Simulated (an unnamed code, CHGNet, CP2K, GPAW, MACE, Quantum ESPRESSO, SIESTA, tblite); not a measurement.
# What went wrong? SIESTA on random packing of 73Na2S-27P2S5 (mol %) (61 atoms)

Program: SIESTA 5.4.2, a calculation on a cell of 22 Na, 31 S and 8 P, 20.7 Å³ an atom.

File input.fdf:

```
SystemLabel cell
NumberOfAtoms 61
NumberOfSpecies 3
%block ChemicalSpeciesLabel
  1 11 Na
  2 16 S
  3 15 P
%endblock ChemicalSpeciesLabel
LatticeConstant 1.0 Ang
%block LatticeVectors
  10.80850 0.00000 0.00000
  0.00000 10.80850 0.00000
  0.00000 0.00000 10.80850
%endblock LatticeVectors
PAO.BasisSize DZP
PAO.EnergyShift 0.01 Ry
XC.Functional GGA
XC.Authors PBE
MeshCutoff 500 Ry
%block kgrid_Monkhorst_Pack
  1 0 0 0.0
  0 1 0 0.0
  0 0 1 0.0
%endblock kgrid_Monkhorst_Pack
SolutionMethod diagon
OccupationFunction FD
ElectronicTemperature 580 K
SCF.Mixer.Method Pulay
SCF.Mixer.Weight 0.15
SCF.Mixer.History 8
SCF.Mix Hamiltonian
MaxSCFIterations 6
SCF.DM.Tolerance 1e-04
SCF.H.Tolerance 1.0e-3 eV
WriteForces T
Write.HirshfeldPop T
Write.VoronoiPop T
Write.DM F
Write.H F
XML.Write F
AtomicCoordinatesFormat Fractional
%block AtomicCoordinatesAndAtomicSpecies
  0.95930 0.28527 0.65533 1
  0.76308 0.59293 0.20262 1
  0.21773 0.38055 0.00606 1
  0.22988 0.68762 0.70663 1
  0.53213 0.13971 0.63313 1
  0.22997 0.09252 0.52840 1
  0.28988 0.65901 0.99105 1
  0.46512 0.08672 0.35936 1
  0.44776 0.60181 0.30125 1
  0.89557 0.83867 0.41912 1
[... 47 atom lines left out ...]
  0.11430 0.62361 0.36864 3
  0.00206 0.41657 0.40605 3
  0.57155 0.18289 0.91049 3
  0.61077 0.68538 0.51260 3
%endblock AtomicCoordinatesAndAtomicSpecies
```

On the command line:

```
OMP_NUM_THREADS=1 mpirun -np 2 siesta < input.fdf > output.txt
```

The log of the run:

```text
Version         : 5.4.2
reinit: System Name:
reinit: System Label: cell
initatom: Reading input for the pseudopotentials and atomic orbitals ----------
Species number:   1 Atomic number:   11 Label: Na
Species number:   2 Atomic number:   16 Label: S
Species number:   3 Atomic number:   15 Label: P
Ground state valence configuration (from tables):   3s01  3p00  3d00  4f00
Ground state valence configuration (from tables):   3s02  3p04  3d00  4f00
Ground state valence configuration (from tables):   3s02  3p03  3d00  4f00
---- Processing specs for species: Na
GGA--PBE XC_GGA_X_PBE--XC_GGA_C_PBE pb
Semicore shell(s) with  8 electrons included in the valence for Na
---- Processing specs for species: S
GGA--PBE XC_GGA_X_PBE--XC_GGA_C_PBE pb
---- Processing specs for species: P
GGA--PBE XC_GGA_X_PBE--XC_GGA_C_PBE pb
Semicore shell(s): 2s 2p
Fallback to non-perturbative polarization scheme for Na
Please see the manual if this is not desired in principle
Na pseudopotential only contains V_ls up to l=1 -- lmxkb reset.
S pseudopotential only contains V_ls up to l=2 -- lmxkb reset.
[... lines left out ...]
siesta: System type = bulk
initatomlists: Number of atoms, orbitals, and projectors:     61   705   878
siesta: ******************** Simulation parameters ****************************
Total number of electrons:   424.000000
Total ionic charge:   424.000000
 Kpoints in:            1 . Kpoints trimmed:            1
siesta: k-grid: Number of k-points = 1
siesta: k-points from Monkhorst-Pack grid
siesta: k-cutoff (effective) =     5.404 Ang
siesta: k-point supercell and displacements
siesta: k-grid:     1     0     0      0.000
siesta: k-grid:     0     1     0      0.000
siesta: k-grid:     0     0     1      0.000
                     ====================================
                        Single-point calculation
                     ====================================
outcell: Unit cell vectors (Ang):
       10.808500    0.000000    0.000000
        0.000000   10.808500    0.000000
        0.000000    0.000000   10.808500
outcell: Cell vector modules (Ang)   :   10.808500   10.808500   10.808500
outcell: Cell angles (23,13,12) (deg):     90.0000     90.0000     90.0000
outcell: Cell volume (Ang**3)        :   1262.6887
Gamma-point calculation with interaction between periodic images
Gamma-point calculation with interaction between periodic images
Some features might not work optimally:
Some features might not work optimally:
e.g. DM initialization from atomic data
e.g. DM initialization from atomic data
new_DM -- step:     1
Initializing Density Matrix...
Attempting to read DM from file... Failed...
DM filled with atomic data:
InitMesh: MESH = 150 x 150 x 150 = 3375000
InitMesh: Mesh cutoff (required, used) =   500.000   532.297 Ry
stepf: Fermi-Dirac step function
        iscf     Eharris(eV)        E_KS(eV)     FreeEng(eV)     dDmax    Ef(eV) dHmax(eV)
   scf:    1   -37988.207755   -38105.438935   -38105.684568  1.131935 -4.983771 12.226879
   scf:    2   -38004.112633   -38127.028891   -38127.304516  0.930922 -4.820375 14.118639
   scf:    3   -38126.308711   -38154.754705   -38155.072684  0.668374 -4.842912  6.447598
   scf:    4   -38159.817451   -38161.672283   -38162.001330  0.261602 -4.820376  3.475925
   scf:    5   -38161.486137   -38162.289172   -38162.626994  0.089765 -4.809923  2.390058
   scf:    6   -38162.353892   -38162.745571   -38163.097382  0.105323 -4.785357  1.917150
SCF_NOT_CONV: SCF did not converge in maximum number of steps (required).
SCF_NOT_CONV: SCF did not converge in maximum number of steps (required).
Geom step, scf iteration, dDmax, dHmax:    0     6      0.105323     0.140908
Geom step, scf iteration, dDmax, dHmax:    0     6      0.105323     0.140908
ABNORMAL_TERMINATION
ABNORMAL_TERMINATION
Stopping Program from Node:    0
Stopping Program from Node:    0
ABNORMAL_TERMINATION
ABNORMAL_TERMINATION
Stopping Program from Node:    1
Stopping Program from Node:    1
```

Run time: 57 s. Hardware: 2 MPI ranks of Arm Neoverse V2, shared host; peak memory 2 GiB.

Banners, paths, timers and routine set-up lines are dropped from the logs unmarked, and long logs keep their key lines alone; longer cuts are marked.

Why should this run not be trusted?

Too few SCF iterations: iteration limit 6. The sound run has iteration limit 300.

The run ended unconverged.

[Also dropped from logs without a mark: logging warnings of Python, and SIESTA's first energy breakdown and zero terms.]

[Logs are printed without paths, hosts, clocks, repeated set-up lines and the standing remarks that a program may print on its own settings, such as how far it seeks lower states.]

[Hosts, paths, dates, database ids (printed as entryN), source tags and the programs' standing remarks are cut or masked in the printed files.]

[This study's Quantum ESPRESSO runs used version 7.5.]
